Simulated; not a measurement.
## Pb2C (model cell, started as cuprite): following an unstable mode

Aim: this structure of Pb2C (model cell, started as cuprite) is to be tested for unstable modes, and one is followed downhill.

Calculated with an electronic-structure code; DFT PBEsol, scalar-relativistic, plane waves, PAW.

The structure was built from a prototype and need not be the compound's stable phase.

### Step 1. Starting point

The structure is cubic, space group Pn-3m (No. 224). Conventional cell: a = 5.312 Å, b = 5.312 Å, c = 5.312 Å, α = 90.00°, β = 90.00°, γ = 90.00°. C has 4 Pb at 2.30 Å nearest. Nearest to Pb lie 2 C at 2.30 Å. Farther neighbours are not listed.

### Step 2. Phonons on a q mesh

The cell comes from relaxations at this level that are not shown. Stability and thermal properties need the whole zone. Linear response on a 2×2×2 q mesh gives force constants as far as a supercell of that size would.

input.yaml reads:

```yaml
crystal:
  lattice:
    - [5.3121165119, 0.0, 0.0]
    - [0.0, 5.3121165119, 0.0]
    - [0.0, 0.0, 5.3121165119]
  atoms:
    - { symbol: C, position: [0.0, 0.0, 0.0] }
    - { symbol: C, position: [0.5, 0.5, 0.5] }
    - { symbol: Pb, position: [0.25, 0.25, 0.25] }
    - { symbol: Pb, position: [0.75, 0.75, 0.25] }
    - { symbol: Pb, position: [0.75, 0.25, 0.75] }
    - { symbol: Pb, position: [0.25, 0.75, 0.75] }
kpoints:
  mp_grid: { grid: [6, 6, 6] }
hamiltonian:
  xc: pbesol
scf:
  occupations: { method: methfessel_paxton, width: 0.15 }
output:
  eigenvalues: true
phonons:
  method: dfpt
  qmesh: [2, 2, 2]
  temperatures: { t_max: 1000, t_step: 50 }
  qpath:
    path:
      - [[0.0, 0.0, 0.0], [0.0, 0.5, 0.0], [0.5, 0.5, 0.0], [0.0, 0.0, 0.0], [0.5, 0.5, 0.5], [0.0, 0.5, 0.0]]
      - [[0.5, 0.5, 0.5], [0.5, 0.5, 0.0]]
    npoints: 10
```

Started as:

```
> dft run input.yaml --threads 8 --pin off --max-ram 14336MiB --backend cpu --events-out ev --progress --plain --runs-dir out
```

Numbers of over 12 decimals in the logs are rounded to 6 here.

Output:

```text
Warning: phonons: the dynamical matrix that this run interpolates holds no multipole term above the dipole-dipole one, and a site of this crystal is no centre of inversion, so its interpolated transverse optical and acoustic branches and sound speeds can stay off near Gamma, and the density of states and the thermodynamics with them. What a run solves at a wave vector of phonons.qpoints, Gamma apart, where the deck admits one, is free of this, and under fd what a larger phonons.supercell samples
Engine: dft, aarch64-unknown-linux-gnu
Pseudopotentials: kind: paw
Pseudopotential: C, paw, valence charge 4, recommended cutoff 420 eV (normal), C.paw
Pseudopotential: Pb, paw, valence charge 14, recommended cutoff 420 eV (normal), Pb.paw
Functional definition: PBEsol
  exchange = pbesol_x
  correlation = pbesol_c
Crystal: 6 atoms, lattice volume = 149.900 Å³
Basis set: ecut = 420 eV, 2945 PW (Γ), exchange–correlation on 72×72×72 points (8 copies of the dense FFT grid, shifted against one another)
Bands: 39, of which v1, the nominal top of the filled ones, is band 32 counted from 1 (31 counted from 0)
Symmetry: 48 space group operations
k-points: 20 of 216
Non-local potential: C, projectors of the file, l = 0: 2, l = 1: 2, l = 2: 1
Non-local potential: Pb, projectors of the file, l = 0: 2, l = 1: 2, l = 2: 2, l = 3: 2
PAW form: soft (Blöchl's): semilocal exchange-correlation on the pseudo side does not see the compensation charge
PAW frozen core: C, regenerated for the run's functional, and the local potential with it (the file was generated under x = pbe(κ = 0.804, μ = 0.219515), c = pbe(β = 0.066725))
PAW frozen core: Pb, regenerated for the run's functional, and the local potential with it (the file was generated under x = pbe(κ = 0.804, μ = 0.219515), c = pbe(β = 0.066725))
PAW one-centre angular grid: C, 110 points (default); XC on 64 Gauss nodes
PAW one-centre angular grid: Pb, 590 points (default); XC on 64 Gauss nodes
Initial density: superposition of atomic densities (neutral atoms: chi_scale 0, normalization atom), corrected by the library's trained network
Initial wavefunctions: pseudopotential atomic-orbital guess
Functional: x = pbesol(κ = 0.804, μ = 0.123457), c = pbesol(β = 0.046)
SCF iter   1: F=—  HF=-47504.247954 eV  |F-HF|=—  |Δ(HF+E_count)|=         —  Δρ=1.11e-2  dr2=3.35e-1  ethr=1.77e-3  ⟨swp⟩=9.7  Hψ=3668  notcnv=0
preconditioner: auto → Resta (q_TF=auto, 2.367 Å⁻¹)  ε∞=3.7  [insulator: Δε(μ)=0.137 eV  Ē_g=14.640 eV  σ=0.150 eV  W_gap=0.59  n_scr=32 (ndim 8)  ℏωp=24.3 eV  f_vac=0.000  D(μ)=3.03/eV (n_scr^D=18)  ε∞_Penn≈3.7]
SCF iter   2: F=—  HF=-47504.187937 eV  |F-HF|=—  |Δ(HF+E_count)|=   6.00e-2  S|Δr|=    0.00e0  Δρ=3.50e-3  dr2=3.39e-2  ethr=5.24e-4  ⟨swp⟩=1.6  Hψ=979  notcnv=0
preconditioner: auto → Kerker (q_TF=auto, 2.367 Å⁻¹)  [metal: Δε(μ)=0.020 eV  Ē_g=14.636 eV  σ=0.150 eV  W_gap=0.11  n_scr=32 (ndim 8)  ℏωp=24.3 eV  f_vac=0.000  D(μ)=4.08/eV (n_scr^D=26)]
SCF iter   3: F=—  HF=-47504.182442 eV  |F-HF|=—  |Δ(HF+E_count)|=   5.50e-3  S|Δr|=    0.00e0  Δρ=6.97e-4  dr2=3.67e-4  ethr=5.30e-5  ⟨swp⟩=2.0  Hψ=919  notcnv=0
SCF iter   4: F=—  HF=-47504.182615 eV  |F-HF|=—  |Δ(HF+E_count)|=   1.73e-4  S|Δr|=    0.00e0  Δρ=2.08e-4  dr2=1.30e-4  ethr=5.73e-7  ⟨swp⟩=2.6  Hψ=1112  notcnv=0
SCF iter   5: F=—  HF=-47504.182598 eV  |F-HF|=—  |Δ(HF+E_count)|=   1.70e-5  S|Δr|=    0.00e0  Δρ=3.15e-5  dr2=1.65e-6  ethr=2.04e-7  ⟨swp⟩=2.0  Hψ=938  notcnv=0
SCF iter   6: F=—  HF=-47504.182598 eV  |F-HF|=—  |Δ(HF+E_count)|=   7.14e-7  S|Δr|=    0.00e0  Δρ=8.13e-6  dr2=1.79e-7  ethr=2.58e-9  ⟨swp⟩=2.5  Hψ=1309  notcnv=0
SCF iter   7: F=—  HF=-47504.182598 eV  |F-HF|=—  |Δ(HF+E_count)|=   1.96e-8  S|Δr|=    0.00e0  Δρ=1.82e-6  dr2=5.80e-9  ethr=2.79e-10  ⟨swp⟩=2.0  Hψ=947  notcnv=0
SCF iter   8: F=—  HF=-47504.182598 eV  |F-HF|=—  |Δ(HF+E_count)|=   1.31e-9  S|Δr|=    0.00e0  Δρ=6.50e-7  dr2=9.28e-10  ethr=9.07e-12  ⟨swp⟩=3.4  Hψ=1638  notcnv=0
SCF iter   9: F=—  HF=-47504.182598 eV  |F-HF|=—  |Δ(HF+E_count)|=  1.46e-10  S|Δr|=    0.00e0  Δρ=1.11e-7  dr2=1.83e-11  ethr=1.45e-12  ⟨swp⟩=2.0  Hψ=932  notcnv=0
SCF iter  10: F=-47504.182598 eV  HF=-47504.182598 eV  |F-HF|=0.00e0  |Δ(HF+E_count)|=  7.28e-12  S|Δr|=    0.00e0  Δρ=3.84e-8  dr2=2.29e-12  ethr=1.00e-12  ⟨swp⟩=12.8  Hψ=4506  notcnv=0
SCF 1 converged in 10 iterations: F = -47504.182598 eV  dr2 = 2.29e-12
  greatest PAW one-centre occupation: 0.979 electrons in one spin orbital (limit 2), on the Pb atom at site 5 (counted from 0), in its partial waves of l = 2
Initial density: read from a saved state, or passed on in memory by an earlier SCF of this step, an earlier step, the calling program or the single point that the run made first
iter 1 solved again at ethr=2.26e-7 eV; its pass at ethr=3.10e-3 eV (dr2=1.45e-4 eV) is discarded
SCF iter   1: F=—  HF=-47504.182598 eV  |F-HF|=—  |Δ(HF+E_count)|=         —  Δρ=2.95e-7  dr2=1.55e-10  ethr=2.26e-7  ⟨swp⟩=4.2  Hψ=6143  notcnv=0
eigensolver tolerance schedule: the retry pair's looser diagonalisation over-reported the residual by 933522.66 of it (diagonalisation noise at an unbounded share of the residual, at the tolerance the schedule requests for it); recorded, not acted on — ethr = c·dr2/N_el stays at c = 1.0e-1
preconditioner: auto → Kerker (q_TF=auto, 2.367 Å⁻¹)  [metal: Δε(μ)=0.038 eV  Ē_g=14.638 eV  σ=0.150 eV  W_gap=0.21  n_scr=32 (ndim 8)  ℏωp=24.3 eV  f_vac=0.000  D(μ)=4.43/eV (n_scr^D=26)]
SCF iter   2: F=—  HF=-47504.182598 eV  |F-HF|=—  |Δ(HF+E_count)|=   8.07e-8  S|Δr|=    0.00e0  Δρ=1.51e-7  dr2=2.96e-11  ethr=1.00e-12  ⟨swp⟩=5.0  Hψ=2597  notcnv=0
SCF iter   3: F=—  HF=-47504.182598 eV  |F-HF|=—  |Δ(HF+E_count)|=  1.46e-11  S|Δr|=    0.00e0  Δρ=1.00e-7  dr2=1.32e-11  ethr=1.00e-12  ⟨swp⟩=7.5  Hψ=2448  notcnv=0
SCF iter   4: F=-47504.182598 eV  HF=-47504.182598 eV  |F-HF|=1.46e-11  |Δ(HF+E_count)|=  7.28e-12  S|Δr|=    0.00e0  Δρ=2.63e-8  dr2=1.09e-12  ethr=1.00e-12  ⟨swp⟩=2.5  Hψ=1519  notcnv=0
SCF 2 converged in 4 iterations: F = -47504.182598 eV  dr2 = 1.09e-12
phonons: the bands overlap, so this run is a metal and interpolates without the dipole-dipole term. If the crystal is really an insulator or semiconductor, its LO-TO splitting is missing
NSCF: frozen V_eff on 20 k-points
NSCF: frozen V_eff on 68 k-points
DFPT response loops at q = (0, 0, 0) (fractional): preconditioner auto → Kerker (q_TF=auto, 2.367 Å⁻¹) (partly filled bands, converged f_vac=0.000); β = 1.00, the filter's whole step (`scf.mixing.beta` (0.50) is not read by the response loops under this deck's `scf.mixing.preconditioner`; to damp them name `kerker` or `kerker_dos`, under which they read `scf.mixing.beta`, and type it under 1.00, their step now; both keys bind the ground state too); Broyden in place of MSR1
NSCF: frozen V_eff on 224 k-points
DFPT response loops at q = (0, 0, -0.5) (fractional): mixed as the last ones told, above
NSCF: frozen V_eff on 224 k-points
DFPT response loops at q = (0, -0.5, -0.5) (fractional): mixed as the last ones told, above
NSCF: frozen V_eff on 136 k-points
DFPT response loops at q = (-0.5, -0.5, -0.5) (fractional): mixed as the last ones told, above
SCF converged after 10 iterations
Stability not checked: this state was not tested for a lower state beside it, because cold or Methfessel-Paxton smearing, or corrected tetrahedra, fill the levels in a way that the test cannot read (fill_not_monotonic; see scf.lower_state_search)
Free energy (F): -47504.182598 eV
Harris-Foulkes:  -47504.182598 eV  (|F-HF|=0.00e0)
Internal energy: -47504.173435 eV  (E = F + TS)
E sigma→0 (E₀):  -47504.180308 eV
Entropy (-TS):   -0.009163 eV (-1.527 meV/atom)
Fermi energy:    9.055357 eV
--- Per-component energies (eV) ---
  E_band       = -222.457916
  E_kinetic    = 1321.132690
  E_local      = -4666.187050  (includes V_loc(G=0)·N_el)
  E_nonlocal   = 1465.544050
  E_hartree    = 1831.174273
  E_xc         = -964.257084
  E_vxc        = -640.720960  (∫ρ·V_xc dr)
  E_paw        = -41218.684579  (= ΣΔE_a)
  E_vpaw       = -1364.575349  (= ΣTr[D̂ρ^β])
  E_aug_tail   = 0.000177  (compensation charges beyond the density's cutoff)
  E_ewald      = -5273.186580
  E_core_change = 0.290667  (= ΣΔE_core)
  E_smearing   = -0.009163  (= −TS)
  E_closure    = 0.000000  (closes the sum)
  Σ components = -47504.182598   (vs F -47504.182598, Δ=0.00e0)
--- Band table (eV; the first three rows and the last of 20) ---
  k-point 0: bands = [... 28 lower, 5.6044, 6.4786, 6.4786, 10.4548, 10.4548, 10.4548, 10.8743, 10.8743, ... 3 higher]
  k-point 1: bands = [... 28 lower, 6.4486, 6.6575, 6.9642, 9.8998, 9.8998, 10.2469, 10.2534, 11.2753, ... 3 higher]
  k-point 2: bands = [... 28 lower, 7.1825, 7.6105, 8.2036, 9.0980, 9.5106, 9.5106, 9.6376, 11.0742, ... 3 higher]
  k-point 19: bands = [... 28 lower, 6.7560, 8.7619, 8.7619, 8.7619, 10.2924, 10.2924, 10.2924, 12.5108, ... 3 higher]
--- Phonons (Γ-DFPT): 2 representative perturbations + reference (Σ response iterations 7) ---
  ASR residual: 3.105e-5 → 0.000e0 eV/Å²; symmetrization residual: 1.555e-6 eV/Å²
  ASR residual per site (eV/Å²): 2.45e-5 2.45e-5 3.10e-5 3.10e-5 3.10e-5 3.10e-5
  Γ frequencies (cm⁻¹): -101.02 -101.02 -101.02 -76.38 -76.38 -76.38 -44.56 -44.56 -44.56 -41.34 -41.34 0.00 0.00 0.00 137.79 353.23 353.23 353.23
--- Phonons (arbitrary-q DFPT): 4 irreducible q on the 2×2×2 mesh ---
  q = [0.0000, 0.0000, 0.0000] (star 1, of the zone-centre solve; hermiticity 6.70e-7, symmetrization 8.71e-13): -101.02 -101.02 -101.02 -76.38 -76.38 -76.38 -44.56 -44.56 -44.56 -41.34 -41.34 0.00 0.00 0.00 137.79 353.23 353.23 353.23
  q = [0.0000, 0.0000, -0.5000] (star 3, 4 solved perturbations in 284 linear systems a pass and spin channel, the states on 112 of 216 k-point pairs; hermiticity 7.82e-7, symmetrization 9.69e-9): -84.21 -84.21 -52.34 -52.34 -50.85 -50.85 -49.27 -49.27 29.50 29.50 61.73 61.73 95.02 95.02 308.64 308.64 407.80 407.80
  q = [0.0000, -0.5000, -0.5000] (star 3, 4 solved perturbations in 284 linear systems a pass and spin channel, the states on 112 of 216 k-point pairs; hermiticity 5.10e-7, symmetrization 4.40e-9): -278.53 -278.53 -59.00 -59.00 -45.33 -45.33 -40.52 -40.52 28.03 28.03 42.88 42.88 86.94 86.94 275.92 275.92 383.61 383.61
  q = [-0.5000, -0.5000, -0.5000] (star 1, 2 solved perturbations in 108 linear systems a pass and spin channel, the states on 68 of 216 k-point pairs; hermiticity 4.53e-7, symmetrization 6.02e-9): -92.95 -92.95 -92.95 -40.72 -40.72 -40.72 -37.37 -37.37 30.57 30.57 30.57 139.85 253.06 253.06 253.06 341.96 341.96 341.96
  sum rule: each row above includes the acoustic sum rule's correction from the zone centre's row sums; it moved no ω² by more than (0.74 cm⁻¹)²
  mesh force constants: q→R imaginary residual 3.41e-17; ASR residual 3.105e-5 → 0.000e0 eV/Å²; symmetrization residual 6.217e-15 eV/Å²
  interpolated dispersion: 62 rows × 18 modes
  density of states and harmonic sums: on the 12×12×12 q-mesh, interpolated from the force constants of a 2×2×2 supercell (no non-analytic term)
  largest difference from the sums on the solved wave vectors: F 1.77e-1 eV, S 2.32e-4 and C_V 6.76e-5 eV/K
  zero-point energy: 0.104013 eV/cell   skipped modes (ω ≤ 0): 693, of them read as no rigid motion or as one in doubt: 690 (8.098e0 modes/cell left out, lowest -278.53 cm⁻¹)   left out of the sums: 4.50e-1 of the cell's modes: C_V's classical limit lies that fraction below 3 k_B per atom; for a crystal, a wire or a layer, F and S can be off by more, and a phonons.interpolated_qmesh denser along its periods is the remedy for the sampling
```

Wall time 89 s (8 threads of Arm Neoverse V2, shared host); peak memory 2 GiB.

In the SCF lines HF is the Harris–Foulkes energy and dr2 the Hartree energy of the density residual, in eV; the loop may stop once dr2 is under the threshold and the program's other checks hold. Hψ counts applications of the Hamiltonian.

Numbers from this step:

| Quantity | Value |
| --- | --- |
| volume per atom | 24.98 Å³ |
| gap on the k-mesh | 0 eV |
| sum-rule residual before enforcement | 3.10e-5 eV/Å² |
| lowest frequency on the path | -278.5 cm⁻¹ |
| point group | m-3m |
| highest frequency on the path or at a solved wavevector | 418.3 cm⁻¹ |
| highest optical mode at the zone centre (no LO-TO term) | 353.2 cm⁻¹ |
| lowest optical zone-centre mode | -101.0 cm⁻¹ |
| lowest mode on the q mesh (acoustic modes at Γ apart) | -278.5 cm⁻¹ |

Frequencies (cm⁻¹) solved at each irreducible wavevector; negative means imaginary. Frequencies by wavevector, by row:

| q in reciprocal lattice units | star | mode 1 | mode 2 | mode 3 | mode 4 | mode 16 | mode 17 | mode 18 |
| --- | --- | --- | --- | --- | --- | --- | --- | --- |
| 0 0 0 | 1 | -101 | -101 | -101 | -76.4 | 353.2 | 353.2 | 353.2 |
| 0 0 -0.5 | 3 | -84.2 | -84.2 | -52.3 | -52.3 | 308.6 | 407.8 | 407.8 |
| 0 -0.5 -0.5 | 3 | -278.5 | -278.5 | -59 | -59 | 275.9 | 383.6 | 383.6 |
| -0.5 -0.5 -0.5 | 1 | -93 | -93 | -93 | -40.7 | 342 | 342 | 342 |

Interpolated from a 2×2×2 q mesh. Phonon branches along the path, in cm⁻¹:

```csv
point,branch 1,branch 2,branch 3,branch 4,branch 15,branch 16,branch 17,branch 18
Γ,-101,-101,-101,-76,138,353,353,353
halfway,-101,-101,-58,-54,186,350,382,382
X,-84,-84,-52,-52,309,309,408,408
halfway,-197,-197,-56,-56,276,276,403,403
M,-278,-278,-59,-59,276,276,384,384
halfway,-157,-153,-58,-54,206,326,393,398
Γ,-101,-101,-101,-76,138,353,353,353
halfway,-153,-119,-119,-51,158,377,378,378
R,-93,-93,-93,-41,253,342,342,342
halfway,-197,-136,-84,-59,177,351,358,407
X,-84,-84,-52,-52,309,309,408,408
jump to R,-93,-93,-93,-41,253,342,342,342
halfway,-178,-178,-79,-50,253,320,378,378
M,-278,-278,-59,-59,276,276,384,384
```

Symmetry leaves 4 wavevectors to solve. The lowest mode among them, the acoustic zeros apart, lies at q = (0, -0.5, -0.5) and is imaginary, 278.5i cm⁻¹, so the energy falls along it.

### Step 3. The mode frozen in, largest atomic shift 0 Å

The mode followed lies at Γ with frequency 101.0i cm⁻¹ and is 3-fold degenerate, one of the unstable modes though not the softest. At small amplitude the distorted cell has space group no. 166 by a symmetry search on the positions. The undistorted cell that holds it gives the zero of energy on the same k mesh.

input.yaml, the sections that differ from step 2:

```yaml
output:
  forces: true
  stress: true
  eigenvalues: true
# crystal, kpoints, hamiltonian, scf: as in step 2
# phonons: removed
```

Output:

```text
[...]
Crystal: 6 atoms, lattice volume = 149.900 Å³
Basis set: ecut = 420 eV, 2945 PW (Γ), exchange–correlation on 72×72×72 points (8 copies of the dense FFT grid, shifted against one another)
Bands: 39, of which v1, the nominal top of the filled ones, is band 32 counted from 1 (31 counted from 0)
Symmetry: 48 space group operations
[...]
k-points: 20 of 216
[...]
k-point 0: bands = [... 28 lower, 5.6045, 6.4787, 6.4787, 10.4549, 10.4549, 10.4549, 10.8743, 10.8743, ... 3 higher]
  k-point 1: bands = [... 28 lower, 6.4487, 6.6575, 6.9642, 9.8999, 9.8999, 10.2469, 10.2534, 11.2753, ... 3 higher]
  k-point 2: bands = [... 28 lower, 7.1826, 7.6105, 8.2036, 9.0981, 9.5106, 9.5106, 9.6376, 11.0742, ... 3 higher]
  k-point 19: bands = [... 28 lower, 6.7561, 8.7619, 8.7619, 8.7619, 10.2925, 10.2925, 10.2925, 12.5108, ... 3 higher]
[key lines of the parts left out:]
SCF converged after 7 iterations
Free energy (F): -47504.182598 eV
Fermi energy:    9.055378 eV
P = ⅓ Tr σ = -0.0009 GPa (-0.009 kbar)
```

Elapsed: 1.1 s, on 8 threads; peak memory 0.61 GiB.

Numbers from this step:

- pressure: -8.56e-4 GPa
- energy from the undistorted cell: 0 meV/atom

The run ends at a pressure of 0.00 GPa.

### Step 4. The mode frozen in, largest atomic shift 0.04 Å

The atoms are moved along the unstable eigenvector, the largest shift by 0.04 Å, with the cell fixed.

input.yaml, as its differences from that of step 3:

```diff
@@ -6,4 +6,4 @@
   atoms:
-    - { symbol: C, position: [0.0, 0.0, 0.0] }
-    - { symbol: C, position: [0.5, 0.5, 0.5] }
+    - { symbol: C, position: [-0.0043474217, -0.0043474217, 0.0043474217] }
+    - { symbol: C, position: [0.5043474217, 0.5043474217, 0.4956525783] }
     - { symbol: Pb, position: [0.25, 0.25, 0.25] }
```

Output:

```text
[...]
Crystal: 6 atoms, lattice volume = 149.900 Å³
Basis set: ecut = 420 eV, 2945 PW (Γ), exchange–correlation on 72×72×72 points (8 copies of the dense FFT grid, shifted against one another)
Bands: 39, of which v1, the nominal top of the filled ones, is band 32 counted from 1 (31 counted from 0)
Symmetry: 12 space group operations
[...]
k-points: 32 of 216
[...]
k-point 0: bands = [... 28 lower, 5.6483, 6.4833, 6.4833, 10.3587, 10.3587, 10.6696, 10.8696, 10.8696, ... 3 higher]
  k-point 1: bands = [... 28 lower, 6.4518, 6.6604, 6.9698, 9.8231, 9.9400, 10.2478, 10.2966, 11.2712, ... 3 higher]
  k-point 2: bands = [... 28 lower, 7.1823, 7.6138, 8.2070, 9.0893, 9.4379, 9.5293, 9.7134, 11.0499, ... 3 higher]
  k-point 31: bands = [... 28 lower, 6.7627, 8.5983, 8.8488, 8.8488, 10.2212, 10.2212, 10.4615, 12.5104, ... 3 higher]
[key lines of the parts left out:]
SCF converged after 7 iterations
Free energy (F): -47504.182535 eV
Fermi energy:    9.054556 eV
P = ⅓ Tr σ = 0.0244 GPa (0.244 kbar)
```

Run time: 1.8 s. Hardware: 8 threads; peak memory 0.65 GiB; 12 s of CPU time.

Numbers from this step:

- pressure: 0.02435 GPa
- energy from the undistorted cell: -0.153 meV/atom

The energy, extrapolated to zero smearing, is -0.15 meV/atom against the undistorted cell.

The run ends at a pressure of 0.02 GPa, with forces up to 0.017 eV/Å.

### Step 5. Energy along the mode, all amplitudes (two of the runs are shown above)

An imaginary frequency means negative curvature, so the energy should fall and then rise again as anharmonic terms take over.

Numbers from this step:

- depth at the lowest point sampled: 0.153 meV/atom
- largest atomic shift at that point: 0.04 Å

Table of energy from the parent by largest shift of an atom, one sign:

| largest shift of an atom, one sign (Å) | energy from the parent (meV/atom) |
| --- | --- |
| 0.0000 | 0 |
| 0.0400 | -0.153 |
| 0.0800 | 0.617 |
| 0.1400 | 4.96 |

Displacement at unit largest shift by atom:

```csv
atom,x (Å),y (Å),z (Å),size
C1,-0.577,-0.577,0.577,0.999
C2,0.577,0.577,-0.577,0.999
Pb3,0.000,0.000,0.000,0.000
Pb4,0.000,0.000,0.000,0.000
Pb5,0.000,0.000,0.000,0.000
Pb6,0.000,0.000,0.000,0.000
```

The lowest of the steps tried is at 0.04 Å, 0.153 meV/atom below the parent; the bottom of the well need not coincide with a step.

[end of part 1 of 2]

[Logs are printed without paths, hosts, clocks, repeated set-up lines and the standing remarks that a program may print on its own settings, such as how far it seeks lower states.]

[Hosts, paths, dates, database ids (printed as entryN), source tags and the programs' standing remarks are cut or masked in the printed files.]
